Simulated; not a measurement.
Entries from a set of simulations; values are calculated unless marked as measured.

(AlAs)2(GaAs)2 [001] superlattice, started as zinc blende: the cell at rest. Symmetry: P-4m2, No. 115, tetragonal system. The conventional cell has a = 4.009 Å, b = 4.009 Å, c = 11.326 Å, α = 90.00°, β = 90.00°, γ = 90.00°. Nearest to Al lie 4 As at 2.45 to 2.46 Å. Nearest to As lie 4 Al at 2.46 Å. Nearest to As lie 2 Al at 2.45 Å and 2 Ga at 2.45 Å. Nearest to As lie 4 Ga at 2.45 Å. Ga has 4 As at 2.45 Å nearest. Farther neighbours are not listed. The calculation used DFT PBEsol, scalar-relativistic, plane waves, PAW, with cutoff 420 eV, 8×8×2 k-mesh, fixed occupations in one of its runs. The space group after relaxation (within 0.01 Å) is P-4m2 and the lattice constant a is 4.009 Å. The lattice constant b is 4.009 Å. The lattice constant c is 11.326 Å, the volume per atom is 22.8 Å³ and the gap on the k-mesh is 1.07 eV. It took 3 runs, 30 s in all on 8 threads of Arm Neoverse V2, shared host (the runs of this entry). The largest force component left is 0.20 meV/Å and the pressure is 0.000 GPa, within the tolerances set. The cell now holds 22.75 Å³/atom. The relaxation keeps the symmetry of its start, so it says nothing on stability against lower symmetry. The structure was built from a prototype and need not be the compound's stable phase. The starting cell was built on a prototype and not taken from a measurement, so the phase need not exist.

```xyz
8
Lattice="2.8346 2.8346 0.0000 -2.8346 2.8346 0.0000 0.0000 0.0000 11.3262" Properties=species:S:1:pos:R:3 pbc="T T T"
Al    0.0000    0.0000   -0.0040
Al    0.0000    2.8346    2.8356
As    1.4173    1.4173    1.4158
As    1.4173    4.2520    4.2515
As    1.4173    1.4173    7.0789
As    1.4173    4.2520    9.9063
Ga    0.0000    0.0000    5.6677
Ga    0.0000    2.8346    8.4901
```

[Logs are printed without paths, hosts, clocks, repeated set-up lines and the standing remarks that a program may print on its own settings, such as how far it seeks lower states.]

[Hosts, paths, dates, database ids (printed as entryN), source tags and the programs' standing remarks are cut or masked in the printed files.]
